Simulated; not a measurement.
## MgO (honeycomb monolayer): band edges against the vacuum level

How far do hybrids and GW move each band edge of MgO (honeycomb monolayer) on an absolute scale?

Main program and level: unnamed code; density functionals and G0W0, plane waves, PAW, Coulomb interaction cut off across the vacuum.

**1. Set-up**

The cell holds 2 atoms: 1 Mg and 1 O. Its edges and angles: a = 3.276 Å, b = 3.276 Å, c = 23.200 Å, α = 90.0°, β = 90.0°, γ = 120.0°. Vacuum lies along c.

The structure was relaxed with PBEsol-D3(BJ). The runs that relaxed it are not among those shown. The default PAW set here is soft_2. Its files were made with PBE. The Coulomb interaction is cut off across the vacuum.

**2. PBEsol, 6×6×1 mesh**

Levels along a band path, at the cheap level, show where the edges lie and whether the meshes to come will hold them.

This step: DFT, PBEsol, plane waves, PAW.

Contents of input.yaml:

```yaml
crystal:
  lattice:
    - [3.2759361745, 0.0, 0.0]
    - [-1.6379680872, 2.8370439483, 0.0]
    - [0.0, 0.0, 23.2]
  atoms:
    - { symbol: Mg, position: [0.3333333333, 0.6666666667, 0.5] }
    - { symbol: O, position: [0.6666666667, 0.3333333333, 0.5] }
  periodic: [true, true, false]
kpoints:
  mp_grid: { grid: [6, 6, 1] }
  band_path:
    path:
      - [0, 0, 0]
      - [0.5, 0, 0]
      - [0.3333333333333, 0.3333333333333, 0]
      - [0, 0, 0]
    npoints: 10
hamiltonian:
  xc: pbesol
scf:
  occupations: { method: fermi_dirac, width: 0.02 }
  n_extra_bands: 4
output:
  eigenvalues: true
  write_density: true
  write_potential: true
  elf: true
  volumetric_format: npy
```

The run is started by

```sh
> dft run input.yaml --threads 4 --pin off --max-ram 17510MiB --backend cpu --events-out ev --progress --plain --runs-dir out
```

Numbers of over 12 decimals in the logs are rounded to 6 here.

What it wrote:

```text
scf.n_extra_bands = 4 over 8 filled bands (N_el = 16.0): the run solves 12 bands
Engine: dft, aarch64-unknown-linux-gnu
Pseudopotentials: kind: paw
Pseudopotential: Mg, paw, valence charge 10, recommended cutoff 420 eV (normal), Mg.paw
Pseudopotential: O, paw, valence charge 6, recommended cutoff 420 eV (normal), O.paw
Functional definition: PBEsol
  exchange = pbesol_x
  correlation = pbesol_c
Crystal: 2 atoms, lattice volume = 215.620 Å³
Basis set: ecut = 420 eV, 4313 PW (Γ)
Bands: 12, of which v1, the nominal top of the filled ones, is band 8 counted from 1 (7 counted from 0)
Symmetry: 12 space group operations
Space group: P-6m2 (ITA 187), of the structure as read, at distance tolerance 6.0e-5 Å
k-points: 7 of 36 (time reversal used)
Non-local potential: Mg, projectors of the file, l = 0: 3, l = 1: 2, l = 2: 1
Non-local potential: O, projectors of the file, l = 0: 2, l = 1: 2, l = 2: 1
PAW form: soft (Blöchl's): semilocal exchange-correlation on the pseudo side does not see the compensation charge
PAW frozen core: Mg, regenerated for the run's functional, and the local potential with it (the file was generated under x = pbe(κ = 0.804, μ = 0.219515), c = pbe(β = 0.066725))
PAW frozen core: O, regenerated for the run's functional, and the local potential with it (the file was generated under x = pbe(κ = 0.804, μ = 0.219515), c = pbe(β = 0.066725))
PAW one-centre angular grid: Mg, 110 points (default); XC on 64 Gauss nodes
PAW one-centre angular grid: O, 110 points (default); XC on 64 Gauss nodes
Initial density: superposition of atomic densities (neutral atoms: chi_scale 0, normalization atom), corrected by the library's trained network
Initial wavefunctions: pseudopotential atomic-orbital guess
Functional: x = pbesol(κ = 0.804, μ = 0.123457), c = pbesol(β = 0.046)
SCF iter   1: F=—  HF=-2474.757730 eV  |F-HF|=—  |Δ(HF+E_count)|=         —  Δρ=4.15e-3  dr2=3.46e-2  ethr=1.77e-3  ⟨swp⟩=6.9  Hψ=583  notcnv=0
preconditioner: auto → none  [insulator: Δε(μ)=3.341 eV  Ē_g=11.597 eV  σ=0.020 eV  W_gap=1.00  n_scr=12 (ndim 8)  ℏωp=7.2 eV  f_vac=0.818  D(μ)=0.00/eV (n_scr^D=0)  ε∞_Penn≈1.4]
SCF iter   2: F=—  HF=-2474.753547 eV  |F-HF|=—  |Δ(HF+E_count)|=   4.18e-3  Δρ=3.25e-3  dr2=1.85e-2  ethr=2.16e-4  ⟨swp⟩=3.1  Hψ=217  notcnv=0
SCF iter   3: F=—  HF=-2474.749222 eV  |F-HF|=—  |Δ(HF+E_count)|=   4.33e-3  Δρ=4.44e-4  dr2=3.52e-4  ethr=1.16e-4  ⟨swp⟩=2.3  Hψ=137  notcnv=0
SCF iter   4: F=—  HF=-2474.750080 eV  |F-HF|=—  |Δ(HF+E_count)|=   8.58e-4  Δρ=1.13e-4  dr2=2.50e-5  ethr=2.20e-6  ⟨swp⟩=4.6  Hψ=207  notcnv=0
SCF iter   5: F=—  HF=-2474.750251 eV  |F-HF|=—  |Δ(HF+E_count)|=   1.71e-4  Δρ=2.00e-5  dr2=6.44e-7  ethr=1.56e-7  ⟨swp⟩=3.4  Hψ=187  notcnv=0
SCF iter   6: F=-2474.750251 eV  HF=-2474.750251 eV  |F-HF|=4.12e-10  |Δ(HF+E_count)|=   4.55e-7  Δρ=2.31e-6  dr2=1.48e-8  ethr=6.25e-10  ⟨swp⟩=8.6  Hψ=393  notcnv=0
SCF 1 converged in 6 iterations: F = -2474.750251 eV  dr2 = 1.48e-8
[...]
NSCF: frozen V_eff on 31 k-points
WARN: The output density's exchange-correlation potential varies sharply where the density is thin. Do not read a vacuum level from v_tot or v_xc, or from such a field of the output density. On a cell that repeats whose density bears no net charge and no dipole along the vacuum's axis use v_es (v_loc + v_h of the components); under efield.dipole_correction with no amplitude use v_es + v_field, which holds any externa [...]
SCF converged after 6 iterations
Free energy (F): -2474.750251 eV
Harris-Foulkes:  -2474.750251 eV  (|F-HF|=4.12e-10)
Internal energy: -2474.750251 eV  (E = F + TS)
E sigma→0 (E₀):  -2474.750251 eV
Fermi energy:    -3.884320 eV
--- Per-component energies (eV) ---
  E_band       = -499.568834
  E_kinetic    = 252.169977
  E_local      = -15090.777126  (includes V_loc(G=0)·N_el)
  E_nonlocal   = 144.218847
  E_hartree    = 7193.552299
  E_xc         = -102.215880
  E_vxc        = -131.542602  (∫ρ·V_xc dr)
  E_paw        = -432.835396  (= ΣΔE_a)
  E_vpaw       = -60.735785  (= ΣTr[D̂ρ^β])
  E_aug_tail   = 0.002476  (compensation charges beyond the density's cutoff)
  E_ewald      = 5561.040401
  E_core_change = 0.094150  (= ΣΔE_core)
  E_smearing   = -0.000000  (= −TS)
  E_closure    = -0.000000  (closes the sum)
  Σ components = -2474.750251   (vs F -2474.750251, Δ=0.00e0)
--- Band table (eV; the first three rows and the last of 7) ---
  k-point 0: bands = [... 4 lower, -20.9068, -6.6065, -5.9452, -5.9452, -2.1480, -0.4611 (-0.4656°), 0.2244, 0.6288]
  k-point 1: bands = [... 4 lower, -20.7933, -6.6025, -6.4110, -6.0033, -1.3741 (-1.3741°), -0.0555 (-0.0579°), 0.7750, 1.0957]
  k-point 2: bands = [... 4 lower, -20.5582, -7.5794, -6.1155, -5.9812, 0.3203 (0.3203°), 1.0292 (1.0289°), 2.3487, 2.4985]
  k-point 6: bands = [... 4 lower, -20.3788, -7.3351, -7.2268, -5.6350, 3.1825, 3.5732, 3.5781, 3.9070]
  ° read free of the cell's end (the report's vacuum.weakly_bound_levels)
```

Wall time 1.5 s (4 threads of Arm Neoverse V1, shared host); peak memory 0.4 GiB; 5 s of CPU time.

In the SCF lines HF is the Harris–Foulkes energy and dr2 the Hartree energy of the density residual, in eV; the loop may stop once dr2 is under the threshold and the program's other checks hold. Hψ counts applications of the Hamiltonian.

Numbers from this step:

- filled bands: 8
- gap: 3.487 eV
- valence top at: K
- conduction bottom at: Γ
- least direct gap: 3.797 eV
- cell height: 23.2 Å
- thickness between outer atoms: 0 Å
- ionisation potential (top face): 5.635 eV
- electron affinity (top face): 2.148 eV

The gap is indirect, with the least direct gap 0.31 eV higher.

The planar mean of the electrostatic potential energy by height above the sheet's middle:

```csv
height above the sheet's middle (Å),planar mean of the electrostatic potential energy (eV)
-6.96,-6.3e-5
-6.53,2.8e-5
-6.24,2.8e-5
-5.80,-9.0e-5
-5.51,-1.0e-4
-5.08,0
-4.64,-2.1e-4
-4.35,-3.2e-4
-3.92,-5.3e-4
-3.62,-0.00122
-3.19,-0.00446
-2.75,-0.0138
-2.46,-0.0307
-2.03,-0.102
-1.74,-0.227
-1.30,-0.754
-0.87,-2.54
-0.58,-6.79
-0.14,-17.9
0.14,-17.9
0.58,-6.79
0.87,-2.54
1.30,-0.754
1.74,-0.227
2.03,-0.102
2.46,-0.0307
2.75,-0.0138
3.19,-0.00446
3.62,-0.00122
3.92,-5.3e-4
4.35,-3.2e-4
4.64,-2.1e-4
5.08,0
5.51,-1.0e-4
5.80,-9.0e-5
6.24,2.8e-5
6.53,2.8e-5
6.96,-6.3e-5
```

**3. HSE06, 6×6×1 mesh**

HSE06 mixes in a quarter of exact exchange at short range. Exchange couples all pairs of k points, which makes a full band path dear, so levels are read on the mesh and at chosen points.

This step: DFT, HSE06, plane waves, PAW.

input.yaml, the sections that differ from step 2:

```yaml
kpoints:
  mp_grid: { grid: [6, 6, 1] }
  band_path:
    path: [[0.0, 0.0, 0.0], [0.5, 0.0, 0.0], [0.3333333333, 0.3333333333, 0.0]]
    npoints: 1
hamiltonian:
  xc: hse06
scf:
  occupations: { method: fixed }
  n_extra_bands: 4
# crystal, output: as in step 2
```

What it wrote:

```text
[...]
davidson cushion auto → on  (no smearing: the cushion is to keep the highest requested band from converging to the state above it; pin scf.eigensolver.cushion to override)
Crystal: 2 atoms, lattice volume = 215.620 Å³
Basis set: ecut = 420 eV, 4313 PW (Γ)
Bands: 12, of which v1, the nominal top of the filled ones, is band 8 counted from 1 (7 counted from 0)
Symmetry: 12 space group operations
[...]
k-points: 7 of 36 (time reversal used)
[...]
SCF iter   1: F=—  HF=-2493.222366 eV  |F-HF|=—  |Δ(HF+E_count)|=         —  Δρ=8.56e-4  dr2=2.84e-3  ethr=1.77e-3  ⟨swp⟩=13.6  Hψ=547  notcnv=0
[...]
SCF iter   2: F=-2493.223490 eV  HF=-2493.222754 eV  |F-HF|=7.36e-4  |Δ(HF+E_count)|=   3.87e-4  Δρ=6.09e-4  dr2=7.84e-4  ethr=1.77e-5  ⟨swp⟩=4.4  Hψ=277  notcnv=0  defer=8
SCF 1 stopped early in 2 iterations: F = -2493.223490 eV  dr2 = 7.84e-4
[...]
NSCF: frozen V_eff on 3 k-points
[...]
hybrid SCF converged: 2 outer / 9 inner (+2 warm-up), last move |dexx| = 3.85e-7 eV, tail = 6.97e-8 eV
Stability not checked: this state was not tested for a lower state beside it, because the functional holds exact exchange (a hybrid, or Hartree-Fock), whose exchange loop this test does not read (fock_operator; see scf.lower_state_search)
Free energy (F): -2493.326256 eV
Frozen-core exchange: fock
[...]
Internal energy: -2493.326256 eV  (E = F + TS)
E sigma→0 (E₀):  -2493.326256 eV
Fermi energy:    -6.556410 eV
[...]
--- Band table (eV; the first three rows and the last of 7) ---
  k-point 0: bands = [... 4 lower, -23.3708, -7.5336, -6.9059, -6.9059, -1.7293, -0.3406, 0.3066, 0.6986]
  k-point 1: bands = [... 4 lower, -23.2541, -7.5622, -7.3356, -6.9701, -0.9935, 0.0952, 0.8584, 1.1719]
  k-point 2: bands = [... 4 lower, -23.0127, -8.5923, -7.0941, -6.9036, 0.7180, 1.3001, 2.4406, 2.5851]
  k-point 6: bands = [... 4 lower, -22.8286, -8.3552, -8.2424, -6.5564, 3.7117, 4.1540, 4.3275, 4.3729]
  the weakly bound empty levels are not read free of the cell's end (exact_exchange)
```

The job ended after 22 s (4 threads; peak memory 1.9 GiB; 83 s of CPU time).

This step gave:

```yaml
gap: 4.827 eV
valence_top_at: K
conduction_bottom_at: Γ
least_direct_gap: 5.177 eV
cell_height: 23.2 Å
thickness_between_outer_atoms: 0 Å
ionisation_potential_top_face: 6.556 eV
electron_affinity_top_face: 1.729 eV
exact_exchange_fraction: 0.25
```

The gap stands +1.34 eV against PBEsol.

**4. G0W0@PBEsol, 136 bands, 6×6×1 mesh**

Now the one-shot GW correction: screening in the RPA, then the self-energy of the levels asked for.

This step: G0W0 on PBEsol, plane waves, PAW.

Contents of input.yaml:

```yaml
crystal:
  lattice:
    - [3.2759361745, 0.0, 0.0]
    - [-1.6379680872, 2.8370439483, 0.0]
    - [0.0, 0.0, 23.2]
  atoms:
    - { symbol: Mg, position: [0.3333333333, 0.6666666667, 0.5] }
    - { symbol: O, position: [0.6666666667, 0.3333333333, 0.5] }
  periodic: [true, true, false]
kpoints:
  mp_grid: { grid: [6, 6, 1] }
hamiltonian:
  xc: pbesol
scf:
  occupations: { method: fixed }
gw:
  n_empty_bands: 128
  ecut_chi: 41
  qp_bands: [v2, c2]
  qp_kpoints: band_edges
  screening: { model: contour_deformation }
```

What it wrote:

```text
[...]
Crystal: 2 atoms, lattice volume = 215.620 Å³
Basis set: ecut = 420 eV, 4313 PW (Γ)
Bands: 12, of which v1, the nominal top of the filled ones, is band 8 counted from 1 (7 counted from 0)
Symmetry: 12 space group operations
[...]
k-points: 7 of 36 (time reversal used)
[...]
5    10      1.9698    -2.0929    -1.8191    -5.1216  0.8735     3.1980     3.1794  root
     6     7     -7.2265   -24.2185     4.2371   -18.0787  0.7583    -9.2452    -9.1292  root ?
     6     8     -5.6346   -24.0820     3.8791   -18.3302  0.7749    -7.5947    -7.5073  root
     6     9      3.1828    -2.0787    -2.2690    -5.6786  0.8589     4.5475     4.5137  root
     6    10      3.5735    -3.7548    -2.3765    -7.6456  0.8340     5.1481     5.0878  root
[key lines of the parts left out:]
SCF converged after 7 iterations
Free energy (F): -2474.750251 eV
Fermi energy:    -5.634647 eV
```

Elapsed: 13 s, on 4 threads; peak memory 0.87 GiB; 47 s of CPU time.

Numbers from this step:

```yaml
bands_summed: 136
plane_waves_in_the_screening_matrix: 127
g0w0_gap_on_the_mesh: 6.589 eV
k_of_the_valence_top: 0.3333, 0.3333, 0
k_of_the_conduction_bottom: 0, 0, 0
starting_gap_on_the_mesh: 3.487 eV
least_direct_g0w0_gap_on_the_computed_points: 6.772 eV
```

The gap on the mesh goes from 3.49 eV to 6.59 eV, a correction of +3.10 eV. Between the two edge states, bare exchange in place of the xc potential would open the gap by 8.76 eV, and correlation takes back 5.66 eV.

**5. G0W0@PBEsol, 326 bands, 6×6×1 mesh**

Another rung: the empty bands reach about as high as the screening cutoff, so the two stay in balance.

Changes to input.yaml since step 4:

```diff
@@ -15,5 +15,6 @@
   occupations: { method: fixed }
+  convergence: { dr2_threshold: 1.0e-10 }
 gw:
-  n_empty_bands: 128
-  ecut_chi: 41
+  n_empty_bands: 318
+  ecut_chi: 75.0
   qp_bands: [v2, c2]
```

What it wrote:

```text
[...]
Crystal: 2 atoms, lattice volume = 215.620 Å³
Basis set: ecut = 420 eV, 4313 PW (Γ)
Bands: 12, of which v1, the nominal top of the filled ones, is band 8 counted from 1 (7 counted from 0)
Symmetry: 12 space group operations
[...]
k-points: 7 of 36 (time reversal used)
[...]
5    10      1.9698    -2.0928    -1.8736    -5.1214  0.8739     3.1422     3.1248  root
     6     7     -7.2265   -24.2186     4.1656   -18.0788  0.7544    -9.3244    -9.2007  root ?
     6     8     -5.6347   -24.0821     3.8359   -18.3303  0.7666    -7.6412    -7.5505  root
     6     9      3.1829    -2.0786    -2.3429    -5.6785  0.8585     4.4685     4.4398  root
     6    10      3.5736    -3.7548    -2.4583    -7.6455  0.8316     5.0576     5.0059  root
[key lines of the parts left out:]
SCF converged after 9 iterations
Free energy (F): -2474.750251 eV
Fermi energy:    -5.634664 eV
```

Wall time 63 s (4 threads); peak memory 2.1 GiB; 4.1 min of CPU time.

Numbers from this step:

* bands summed: 326
* plane waves in the screening matrix: 315
* G0W0 gap on the mesh: 6.606 eV
* k of the valence top: 0.3333, 0.3333, 0
* k of the conduction bottom: 0, 0, 0
* starting gap on the mesh: 3.487 eV
* least direct G0W0 gap on the computed points: 6.821 eV

Against the run with 6×6×1 mesh, 128 empty bands, screening to 41 eV, the gap moves by +0.017 eV.

**6. Edges on one scale**

Energies in eV below the vacuum level of the top face. Times are wall times on 4 threads of Arm Neoverse V1, shared host, good to a factor of about two.

```csv
level,mesh,ionisation potential,electron affinity,difference,time
PBEsol,6×6×1,5.63,2.15,3.49,1.5 s
HSE06,6×6×1,6.56,1.73,4.83,22 s
"G0W0@PBEsol, 136 bands",6×6×1,7.51,0.92,6.59,13 s
"G0W0@PBEsol, 326 bands",6×6×1,7.55,0.94,6.61,63 s
```

**7. Summary of results**

```yaml
pbesol: IP 5.63 eV, EA 2.15 eV
hse06: IP 6.56 eV, EA 1.73 eV
g0w0_pbesol_326_bands_short_of_the_band_limit: IP 7.55 eV, EA 0.94 eV
estimated_g0w0_limit: IP 7.58 eV, EA 0.96 eV
known_limits: not at the basis limit; coarse mesh for a sheet
```

**Reading.** From 136 to 326 bands the ionisation potential grows by +0.04 eV while the gap changes by +0.02 eV. A line in one over the bands estimates limits of 7.58 eV and 0.96 eV. Against PBEsol, G0W0 at that limit moves the valence edge by −1.95 eV and the conduction edge by +1.19 eV. Absolute G0W0 levels, the valence edge above all, usually converge more slowly with bands than the gap, and all values hold for this one mesh. The mesh in the plane is coarse for a sheet; gap and any exciton binding can still move on denser ones.

[Paths, hosts, dates, memory and timing lines, banners, echoed tables and standing remarks are left out of the program output.]

[Logs are printed without paths, hosts, clocks, repeated set-up lines and the standing remarks that a program may print on its own settings, such as how far it seeks lower states.]

[Runs of the session that timed out or met a known fault of the program may be left out.]

[Cells called generated may have been cut or substituted from an entry of the Crystallography Open Database or the Materials Project.]

[Hosts, paths, dates, database ids (printed as entryN), source tags and the programs' standing remarks are cut or masked in the printed files.]
